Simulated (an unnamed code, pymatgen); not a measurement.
# Indexing a powder pattern

The list is the powder pattern of one crystalline phase, taken with Cu Kα1 X-rays, λ = 1.54056 Å. Its formula is Mn2MgSi2. Its calculated density is 3.85 g/cm³.

Calculated pattern (pymatgen): kinematic powder X-ray diffraction, neutral independent atoms without anomalous dispersion, Lorentz-polarisation factor of an unpolarised beam without monochromator, isotropic B of 0.24 Å² (Mn), 0.29 Å² (Si) and 0.35 Å² (Mg). In this Laue class inequivalent planes fall at the same angle; a line is named by one strong member, which may differ between radiations. Listed are lines of intensity 0.1 or more between 10° and 80°.

| 2θ (°) | I |
| --- | --- |
| 14.302 | 28.9 |
| 26.275 | 33.6 |
| 28.834 | 8.6 |
| 30.039 | 91.8 |
| 39.403 | 100.0 |
| 43.858 | 20.3 |
| 46.367 | 96.5 |
| 48.773 | 6.3 |
| 51.849 | 28.3 |
| 54.076 | 3.8 |
| 55.524 | 7.0 |
| 56.240 | 13.4 |
| 62.436 | 22.4 |
| 65.727 | 32.0 |
| 66.373 | 4.9 |
| 72.075 | 9.8 |
| 73.934 | 2.8 |
| 75.774 | 9.6 |
| 76.988 | 0.1 |

**Task.** Index the lines, give the cell and say what the absences tell of the space group.

A cell with hexagonal axes accounts for every line: 1/d² = 4(h² + hk + k²)/(3a²) + l²/c². Least squares over the listed lines gives 4/(3a²) = 0.087069 and 1/c² = 0.026118 Å⁻².

```
2θ (°)  1/d² obs  hkl  1/d² calc
14.302   0.02612  001    0.02612
26.275   0.08707  100    0.08707
28.834   0.10448  002    0.10447
30.039   0.11319  101    0.11319
39.403   0.19155  012    0.19154
43.858   0.23506  003    0.23507
46.367   0.26121  110    0.26121
48.773   0.28732  111    0.28733
51.849   0.32213  013    0.32214
54.076   0.34828  200    0.34828
55.524   0.36568  112    0.36568
56.240   0.37440  021    0.37440
62.436   0.45275  202    0.45275
65.727   0.49628  113    0.49627
66.373   0.50496  104    0.50496
72.075   0.58334  203    0.58334
73.934   0.60949  210    0.60949
75.774   0.63561  211    0.63560
76.988   0.65296  005    0.65296
```

Cell: a = 3.9132 Å, c = 6.1877 Å; volume 82.1 Å³.

In the true structure no condition holds for general hkl: the lattice is primitive. The space group sets no further condition on zones or rows. Absences alone leave P3, P-3, P312, P321, P3m1, P31m, P-31m, P-3m1, P6, P-6, P6/m, P622, P6mm, P-6m2, P-62m and P6/mmm; intensities must choose among them.

Z = ρV/(1.6605 M) = 3.85 × 82.1/(1.6605 × 190.35) = 1.00, so Z = 1.

The structure behind the pattern is Mn2MgSi2 in P-3m1 (no. 164):

| site | atom | x | y | z | occupancy |
| --- | --- | --- | --- | --- | --- |
| 2d | Mn/Mg | 2/3 | 1/3 | 0.3562 | 0.9/0.1 |
| 2d | Si | 2/3 | 1/3 | 0.7371 | 1 |
| 1a | Mg/Mn | 0 | 0 | 0 | 0.8/0.2 |

The structure is made up (other elements in a known structure type) and was relaxed with DFT (PBE) in that symmetry; it need not be stable. For this simulation it was changed by hand, without relaxation: 0.2 of the Mg on site 3 is exchanged with Mn of site 1.

Measured cost of the runs behind these results (MgMn2Si2), all on 4 threads of Arm Neoverse V2, shared host:

| program | run | level | atoms | k-mesh | cutoff | wall time |
| --- | --- | --- | --- | --- | --- | --- |
| pymatgen | X-ray powder pattern | – | – | – | – | 1.4 s |
| unnamed code | cell relaxation | PBE, spin-polarised | 5 | 8×8×4 | 420 eV | 23 s |

[Logs are printed without paths, hosts, clocks, repeated set-up lines and the standing remarks that a program may print on its own settings, such as how far it seeks lower states.]

[A formula made up here can match a known compound.]
